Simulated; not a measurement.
# 1 ML Cr on Cu(111), fcc site, 1 substrate layers: parallel and opposed starts

A self-consistent run ends on one state, which hangs on the start. Several orders of 1 ML Cr on Cu(111), fcc site, 1 substrate layers are therefore started and their energies compared.

Main program and level: unnamed code; PBE; plane-wave spin-polarised DFT, collinear, PAW, self-consistent single point; PAW set soft_1.

## (1) The structure

The cell holds 2 atoms: 1 Cu and 1 Cr. Cell: a = 2.556 Å, b = 2.556 Å, c = 16.089 Å, α = 90.0°, β = 90.0°, γ = 120.0°. pseudomorphic film on the measured substrate lattice, hard-sphere layer spacings, unrelaxed, 14 A of vacuum. Vacuum lies along c.

## (2) Order 1, typed as ferro +

The density is converged from the given moments; the state reached depends on that start.

All moments start parallel, the simplest order.

Contents of input.yaml:

```yaml
crystal:
  lattice:
    - [2.556191, 0.0, 0.0]
    - [-1.278096, 2.213726, 0.0]
    - [0.0, 0.0, 16.089453]
  atoms:
    - { symbol: Cu, position: [0.0, 0.0, 0.435068] }
    - { symbol: Cr, position: [0.666667, 0.333333, 0.564932], spin: 2.5 }
magnetization:
  spin_polarized: true
kpoints:
  mp_grid: { grid: [20, 20, 1] }
hamiltonian:
  xc: pbe
  pseudopotentials: { kind: paw, paw: { folder: soft_1 } }
scf:
  occupations: { method: fermi_dirac, width: 0.1 }
checkpoint:
  write: ground.run
  compress: false
  write_wavefunctions: false
  write_every: 100000
```

Launch:

```bash
$ dft run input.yaml --threads 4 --pin off --max-ram 8192MiB --backend cpu --events-out ev --progress --plain --runs-dir out
```

Numbers of over 12 decimals in the logs are rounded to 6 here.

Output:

```text
Warning: the atoms were moved onto the symmetric positions of the space group found under crystal.symmetry.tolerance 1.0e-5 (fractional; no operation is sought that the atoms, as they stand in a round, miss by more than twice it, and no atom is moved by as much as it), and the run uses the moved positions. Before a round's move an operation carried an atom to 1.28e-6 Å from where it should land, the largest such dist [...]
Engine: dft, aarch64-unknown-linux-gnu
Pseudopotentials: kind: paw
Pseudopotential: Cu, paw, valence charge 19, recommended cutoff 420 eV (normal), soft_1/Cu.paw
Pseudopotential: Cr, paw, valence charge 14, recommended cutoff 420 eV (normal), soft_1/Cr.paw
Functional definition: PBE
  parameter kappa = 0.804
  parameter beta = 0.066725
  exchange = pbe_x(kappa = kappa, mu = beta*pi^2/3)
  correlation = pbe_c(beta = beta)
Crystal: 2 atoms, lattice volume = 91.045 Å³
Basis set: ecut = 420 eV, 1811 PW (Γ)
Bands: 22, of which v1, the nominal top of the filled ones, is band 17 counted from 1 (16 counted from 0)
Symmetry: 6 space group operations
Space group: P3m1 (ITA 156), of the structure as read, at distance tolerance 4.5e-5 Å
Magnetic group: BNS 156.49 (UNI 1279), of the structure as read, at distance tolerance 4.5e-5 Å
k-points: 44 of 400 (time reversal used)
Non-local potential: Cu, projectors of the file, l = 0: 3, l = 1: 2, l = 2: 3, l = 3: 1
Non-local potential: Cr, projectors of the file, l = 0: 3, l = 1: 2, l = 2: 3, l = 3: 1
PAW form: soft (Blöchl's): semilocal exchange-correlation on the pseudo side does not see the compensation charge
PAW one-centre angular grid: Cu, 590 points (default); XC on 64 Gauss nodes
PAW one-centre angular grid: Cr, 590 points (default); XC on 64 Gauss nodes
Initial density: superposition of atomic densities (neutral atoms: chi_scale 0, normalization atom)
Starting moments: Σ|m| = 2.5 μB on 1 of 2 sites
Initial wavefunctions: pseudopotential atomic-orbital guess
Functional: x = pbe(κ = 0.804, μ = 0.219515), c = pbe(β = 0.066725)
SCF iter   1: F=—  HF=-10004.190191 eV  |F-HF|=—  |Δ(HF+E_count)|=         —  Δρ=1.09e-1 (↑1.09e-1 ↓9.07e-2)  dr2=2.39e1  dr2_m=2.73e0  M=0.528 μB ∫|m|=0.546 μB  β_m=0.30  ethr=3.10e-3  ⟨swp⟩=7.3  Hψ=9729  notcnv=0
Mixer restart at iter 1: flushing history
preconditioner: auto → LDOS  [metal: Δε(μ)=0.011 eV  Ē_g=5.536 eV  σ=0.100 eV  W_gap=0.03  n_scr=10 (ndim 8)  ℏωp=16.0 eV  f_vac=0.635  D(μ)=3.14/eV (n_scr^D=12)]
spin=Collinear: LDOS preconditioning applied to the charge; magnetization (m = ρ↑ − ρ↓) channel mixes plain (no charge-response kernel on spin).
SCF iter   2: F=—  HF=-10001.391327 eV  |F-HF|=—  |Δ(HF+E_count)|=    2.80e0  Δρ=4.69e-2 (↑4.55e-2 ↓4.69e-2)  dr2=6.51e0  dr2_m=1.05e0  M=0.668 μB ∫|m|=0.676 μB  β_m=0.40  ethr=3.10e-3  ⟨swp⟩=3.0  Hψ=4825  notcnv=0
SCF iter   3: F=—  HF=-10001.031312 eV  |F-HF|=—  |Δ(HF+E_count)|=   3.60e-1  Δρ=4.05e-2 (↑3.37e-2 ↓4.05e-2)  dr2=4.62e0  dr2_m=2.70e-1  M=0.570 μB ∫|m|=0.577 μB  β_m=0.42  ethr=3.10e-3  ⟨swp⟩=2.5  Hψ=3679  notcnv=0
SCF iter   4: F=—  HF=-10000.791538 eV  |F-HF|=—  |Δ(HF+E_count)|=   2.40e-1  Δρ=1.68e-2 (↑1.21e-2 ↓1.68e-2)  dr2=1.08e0  dr2_m=4.56e-2  M=0.434 μB ∫|m|=0.438 μB  β_m=0.50  ethr=3.10e-3  ⟨swp⟩=2.3  Hψ=2994  notcnv=0
SCF iter   5: F=—  HF=-10000.785762 eV  |F-HF|=—  |Δ(HF+E_count)|=   5.78e-3  Δρ=3.79e-3 (↑3.79e-3 ↓3.71e-3)  dr2=4.89e-2  dr2_m=1.33e-3  M=0.231 μB ∫|m|=0.235 μB  β_m=0.60  ethr=3.10e-3  ⟨swp⟩=2.0  Hψ=2883  notcnv=0
SCF iter   6: F=—  HF=-10000.802356 eV  |F-HF|=—  |Δ(HF+E_count)|=   1.66e-2  Δρ=1.47e-3 (↑1.47e-3 ↓1.38e-3)  dr2=2.17e-3  dr2_m=1.39e-3  M=0.156 μB ∫|m|=0.158 μB  β_m=0.80  ethr=1.48e-4  ⟨swp⟩=2.6  Hψ=3260  notcnv=0
SCF iter   7: F=—  HF=-10000.804223 eV  |F-HF|=—  |Δ(HF+E_count)|=   1.87e-3  Δρ=9.81e-4 (↑9.81e-4 ↓9.08e-4)  dr2=9.32e-4  dr2_m=7.09e-4  M=0.096 μB ∫|m|=0.097 μB  β_m=0.90  ethr=6.58e-6  ⟨swp⟩=2.5  Hψ=3575  notcnv=0
SCF iter   8: F=—  HF=-10000.804434 eV  |F-HF|=—  |Δ(HF+E_count)|=   2.11e-4  Δρ=8.11e-4 (↑8.11e-4 ↓6.25e-4)  dr2=1.07e-3  dr2_m=1.46e-4  M=0.039 μB ∫|m|=0.040 μB  β_m=0.95  ethr=2.82e-6  ⟨swp⟩=2.1  Hψ=3187  notcnv=0
SCF iter   9: F=—  HF=-10000.804478 eV  |F-HF|=—  |Δ(HF+E_count)|=   4.37e-5  Δρ=3.70e-4 (↑2.93e-4 ↓3.70e-4)  dr2=3.99e-4  dr2_m=1.31e-5  M=0.010 μB ∫|m|=0.010 μB  β_m=0.86  ethr=2.82e-6  ⟨swp⟩=2.5  Hψ=3108  notcnv=0
[...]
SCF iter  13: F=—  HF=-10000.804431 eV  |F-HF|=—  |Δ(HF+E_count)|=   3.17e-7  Δρ=3.94e-6 (↑3.94e-6 ↓2.79e-6)  dr2=1.67e-8  dr2_m=4.59e-9  M=-0.000 μB ∫|m|=0.000 μB  β_m=0.92  ethr=2.24e-9  ⟨swp⟩=2.1  Hψ=2836  notcnv=0
SCF iter  14: F=—  HF=-10000.804431 eV  |F-HF|=—  |Δ(HF+E_count)|=   1.01e-7  Δρ=9.71e-7 (↑8.59e-7 ↓9.71e-7)  dr2=4.07e-10  dr2_m=6.19e-10  M=-0.000 μB ∫|m|=0.000 μB  β_m=0.96  ethr=5.05e-11  ⟨swp⟩=2.7  Hψ=3675  notcnv=0
SCF iter  15: F=—  HF=-10000.804431 eV  |F-HF|=—  |Δ(HF+E_count)|=   2.33e-9  Δρ=6.30e-7 (↑6.30e-7 ↓3.59e-7)  dr2=6.33e-10  dr2_m=8.99e-11  M=-0.000 μB ∫|m|=0.000 μB  β_m=0.81  ethr=1.23e-12  ⟨swp⟩=3.1  Hψ=4241  notcnv=0
SCF iter  16: F=-10000.804431 eV  HF=-10000.804431 eV  |F-HF|=5.88e-10  |Δ(HF+E_count)|=  1.15e-10  Δρ=6.37e-7 (↑4.67e-7 ↓6.37e-7)  dr2=6.80e-10  dr2_m=2.00e-11  M=-0.000 μB ∫|m|=0.000 μB  ethr=1.23e-12  ⟨swp⟩=1.0  Hψ=5741  notcnv=0
SCF 1 converged in 16 iterations: F = -10000.804431 eV  dr2 = 6.80e-10
  greatest PAW one-centre occupation: 1.000 electrons in one spin orbital (limit 2), on the Cr atom at site 1 (counted from 0), in its partial waves of l = 0
Initial density: read from a saved state, or passed on in memory by an earlier SCF of this step, an earlier step, the calling program or the single point that the run made first
Starting moments: Σ|m| = 2.5 μB on 1 of 2 sites; this step starts from the density that it was given
Initial wavefunctions: those read from a saved state, or passed on in memory by an earlier step or the calling program
iter 1 solved again at ethr=2.06e-12 eV; its pass at ethr=3.03e-6 eV (dr2=6.79e-10 eV) is discarded
SCF iter   1: F=—  HF=-10000.804431 eV  |F-HF|=—  |Δ(HF+E_count)|=         —  Δρ=6.35e-7 (↑4.66e-7 ↓6.35e-7)  dr2=6.77e-10  dr2_m=2.00e-11  M=-0.000 μB ∫|m|=0.000 μB  ethr=2.06e-12  ⟨swp⟩=1.0  Hψ=10589  notcnv=0
preconditioner: auto → LDOS  [metal: Δε(μ)=0.026 eV  Ē_g=5.766 eV  σ=0.100 eV  W_gap=0.06  n_scr=10 (ndim 8)  ℏωp=16.0 eV  f_vac=0.644  D(μ)=2.99/eV (n_scr^D=12)]
spin=Collinear: LDOS preconditioning applied to the charge; magnetization (m = ρ↑ − ρ↓) channel mixes plain (no charge-response kernel on spin).
SCF iter   2: F=—  HF=-10005.545472 eV  |F-HF|=—  |Δ(HF+E_count)|=    4.74e0  Δρ=1.59e-1 (↑1.50e-1 ↓1.59e-1)  dr2=2.04e2  dr2_m=2.96e-1  M=2.172 μB ∫|m|=2.292 μB  ethr=3.03e-6  ⟨swp⟩=1.5  Hψ=13503  notcnv=0
SCF iter   3: F=—  HF=-10000.921423 eV  |F-HF|=—  |Δ(HF+E_count)|=    4.62e0  Δρ=2.10e-2 (↑2.10e-2 ↓7.82e-3)  dr2=1.67e0  dr2_m=4.32e-2  M=0.792 μB ∫|m|=0.801 μB  ethr=1.69e-5  ⟨swp⟩=1.1  Hψ=10009  notcnv=0
SCF iter   4: F=—  HF=-10000.804054 eV  |F-HF|=—  |Δ(HF+E_count)|=   1.17e-1  Δρ=2.12e-3 (↑2.12e-3 ↓1.39e-3)  dr2=1.19e-2  dr2_m=1.46e-3  M=0.288 μB ∫|m|=0.291 μB  ethr=3.03e-6  ⟨swp⟩=1.0  Hψ=7108  notcnv=0
SCF iter   5: F=—  HF=-10000.804373 eV  |F-HF|=—  |Δ(HF+E_count)|=   3.19e-4  Δρ=2.20e-4 (↑2.20e-4 ↓2.01e-4)  dr2=5.53e-4  dr2_m=1.90e-5  M=0.050 μB ∫|m|=0.050 μB  ethr=3.03e-6  ⟨swp⟩=1.0  Hψ=5750  notcnv=0
an SCF towards Hund's moment on open shells that bore less, with the run's symmetry operations kept, reached no lower state that the run goes on to. This is no proof of a minimum
WARN: the starting moments were not kept: the SCF closed with an absolute magnetisation of 4.8e-5 μB, where they sum to 2.5 μB in size (1 site). That is at most 0.1 of that sum. Measured as dr2_m measures the in/out step, that magnetisation stands 1.7e-9 eV from none, at or under the dr2_threshold of 1.0e-7 eV: it is no larger than a step whose dr2_m would equal this threshold. The system may hold no moment; this SCF [...]
SCF converged after 16 iterations
Magnetization: -0.0000 μB (16.5000 up, 16.5000 down)
Absolute magnetization: 0.0000 μB (∫|ρ↑−ρ↓|, with the PAW one-centre terms)
Spin contamination: 0.0000 ħ² per cell (⟨S²⟩ above its minimum at these occupations)
Per-site moments (μB) at R_I (Å): [(-2.4173555519707774e-6, 1.054429), (-3.80530995961173e-5, 1.054429)]
Free energy (F): -10000.804431 eV
Harris-Foulkes:  -10000.804431 eV  (|F-HF|=5.88e-10)
Internal energy: -10000.707512 eV  (E = F + TS)
E sigma→0 (E₀):  -10000.755972 eV
Entropy (-TS):   -0.096919 eV (-48.460 meV/atom)
Fermi energy:    1.090490 eV
--- Per-component energies (eV) ---
  E_band       = -1051.563900
  E_kinetic    = 561.725532
  E_local      = -33239.977724  (includes V_loc(G=0)·N_el)
  E_nonlocal   = 933.978315
  E_hartree    = 15969.929587
  E_xc         = -182.208094
  E_vxc        = -232.902580  (∫ρ·V_xc dr)
  E_paw        = -3035.187465  (= ΣΔE_a)
  E_vpaw       = -1014.252352  (= ΣTr[D̂ρ^β])
  E_aug_tail   = 0.001660  (compensation charges beyond the density's cutoff)
  E_ewald      = 8991.030677
  E_smearing   = -0.096919  (= −TS)
  E_closure    = 0.000000  (closes the sum)
  Σ components = -10000.804431   (vs F -10000.804431, Δ=0.00e0)
```

It took 20 s on 4 threads of Arm Neoverse V2, shared host; peak memory 0.69 GiB; 76 s of CPU time.

Reading the cycles: dr2 is the Hartree energy of the density residual (eV), the measure of convergence; HF is the Harris–Foulkes estimate of the energy, which meets the free energy F at convergence.

The site moment vanishes on all atoms.

The run ends non-magnetic by the rule used here (no moment over 0.15 μB; the largest is 0.000).

## (3) Start 2: antiferro q=(0,1/2,0) +−

Wavevectors q are in fractions of the reciprocal vectors of the first cell as typed.

Opposed moments come next; the k mesh has the same density, so that energies compare.

The cell is doubled to 4 atoms to hold this order.

input.yaml, the sections that differ from step 2:

```yaml
crystal:
  lattice:
    - [2.556191, 0.0, 0.0]
    - [-2.556192, 4.427452, 0.0]
    - [0.0, 0.0, 16.089453]
  atoms:
    - { symbol: Cu, position: [0.0, 0.0, 0.435068] }
    - { symbol: Cu, position: [0.0, 0.5, 0.435068] }
    - { symbol: Cr, position: [0.666667, 0.1666665, 0.564932], spin: 2.5 }
    - { symbol: Cr, position: [0.666667, 0.6666665, 0.564932], spin: -2.5 }
kpoints:
  mp_grid: { grid: [20, 10, 1] }
# magnetization, hamiltonian, scf, checkpoint: as in step 2
```

Output:

```text
[...]
Crystal: 4 atoms, lattice volume = 182.091 Å³
Basis set: ecut = 420 eV, 3595 PW (Γ)
Bands: 43, of which v1, the nominal top of the filled ones, is band 33 counted from 1 (32 counted from 0)
Symmetry: 2 space group operations
[...]
k-points: 61 of 200 (time reversal used)
[...]
Starting moments: Σ|m| = 5 μB on 2 of 4 sites
Starting magnetic order: antiferromagnet; a translation exchanges its spin sublattices: spin-degenerate at every k-point
[...]
SCF iter   1: F=—  HF=-20008.078222 eV  |F-HF|=—  |Δ(HF+E_count)|=         —  Δρ=9.05e-2 (↑9.05e-2 ↓9.05e-2)  dr2=4.66e1  dr2_m=2.69e0  M=0.000 μB ∫|m|=2.121 μB  β_m=0.30  ethr=3.10e-3  ⟨swp⟩=10.1  Hψ=12976  notcnv=0  defer=8
[...]
SCF iter  13: F=-20002.007549 eV  HF=-20002.007549 eV  |F-HF|=1.67e-8  |Δ(HF+E_count)|=   9.14e-9  Δρ=1.95e-6 (↑1.95e-6 ↓1.95e-6)  dr2=1.65e-8  dr2_m=9.30e-10  M=0.000 μB ∫|m|=5.793 μB  ethr=3.05e-11  ⟨swp⟩=1.7  Hψ=8183  notcnv=0
SCF 1 converged in 13 iterations: F = -20002.007549 eV  dr2 = 1.65e-8
[...]
the translation (0, 0.5, 0) carries every atom to within crystal.symmetry.tolerance of an atom of its element with the starting moment reversed, but both spin channels are solved: the run starts from a saved state that isn't shown to keep it, or this solve from the single point that its walk made first
[...]
SCF iter   4: F=—  HF=-20002.007700 eV  |F-HF|=—  |Δ(HF+E_count)|=   5.04e-3  Δρ=5.03e-4 (↑5.03e-4 ↓4.99e-4)  dr2=2.34e-3  dr2_m=1.32e-4  M=0.000 μB ∫|m|=5.786 μB  ethr=1.52e-6  ⟨swp⟩=1.0  Hψ=14230  notcnv=0
an SCF towards the filling of the open d shells in which the orbitals that avoid the neighbouring atoms hold both spins ahead of the others, with the run's symmetry operations kept and the antiferromagnet's anti-translation given up, reached no lower state that the run goes on to. This is no proof of a minimum
SCF converged after 13 iterations
Magnetization: 0.0000 μB (33.0000 up, 33.0000 down)
Absolute magnetization: 5.8249 μB (∫|ρ↑−ρ↓|, with the PAW one-centre terms)
[...]
Per-site moments (μB) at R_I (Å): [(0.013136, 1.054429), (-0.013136, 1.054429), (2.491518, 1.054429), (-2.491518, 1.054429)]
Free energy (F): -20002.007549 eV
[...]
Internal energy: -20001.868917 eV  (E = F + TS)
E sigma→0 (E₀):  -20001.938233 eV
Entropy (-TS):   -0.138633 eV (-34.658 meV/atom)
Fermi energy:    1.245619 eV
[...]
```

The job ended after 73 s (4 threads; peak memory 2.1 GiB; 4.8 min of CPU time).

Site moment by atom:

```
atom  site moment (μB)
 Cu1              0.01
 Cu2             -0.01
 Cr3              2.49
 Cr4             -2.49
```

The run ends antiferromagnetic, with moments up to 2.49 μB, 99.7 meV an atom below the first run in free energy.

## (4) Energies of the orders

Lowest of the starts tried; no proof of the ground state; «order kept» is no where a typed moment turned over or fell under 0.15 μB. Ranking, by row:

```
             typed order        final state  order kept  energy over the lowest (meV an atom)  energy (meV a magnetic atom)  largest moment (μB)  net moment (μB a cell)  atoms
antiferro q=(0,1/2,0) +-  antiferromagnetic         yes                                     0                             0                2.492                       0      4
                 ferro +       non-magnetic          no                                 99.67                         199.3                    0                       0      2
```

## (5) Outcome

```
lowest state found                : antiferromagnetic (typed antiferro q=(0,1/2,0) +−)
largest site moment in that state : 2.49 μB
net moment a cell in that state   : 0 μB
next state                        : non-magnetic, 199 meV a magnetic atom higher
```

**Reading.** Of the runs that finished, the antiferromagnetic state from the start «antiferro q=(0,1/2,0) +−» lies lowest, with moments up to 2.49 μB, 199 meV a magnetic atom below the next, a non-magnetic state. That difference is the free energy gained by forming the moments at this smearing; at zero width it is larger. 1 of 2 starts lost or turned typed moments, so their energies belong to the state reached, not the one typed. A coupling run on the lowest state with moments reads a negative rotation (-165 meV a cell at q = (0.36, -0.36, 0.00) of its cell, a point of a coarse mesh), so another order, collinear or not, may lie lower; for orders in the ranking the self-consistent energies outweigh this reading.

To bear in mind: Only free energies at a smearing of 0.1 eV are compared; with states at the Fermi level the differences shift at zero width. Only 2 distinct end states were reached, which is no proof of the ground state: further patterns and wavevectors are not in the ranking.

[Logs and program files are shortened in this print: banners, set-up blocks, solver, clock and traceback lines can be left out without a mark of their own.]

[Logs are printed without paths, hosts, clocks, repeated set-up lines and the standing remarks that a program may print on its own settings, such as how far it seeks lower states.]

[Hosts, paths, dates, database ids (printed as entryN), source tags and the programs' standing remarks are cut or masked in the printed files.]

[Where a cell is said to come from a database of computed structures, the database is the Materials Project.]
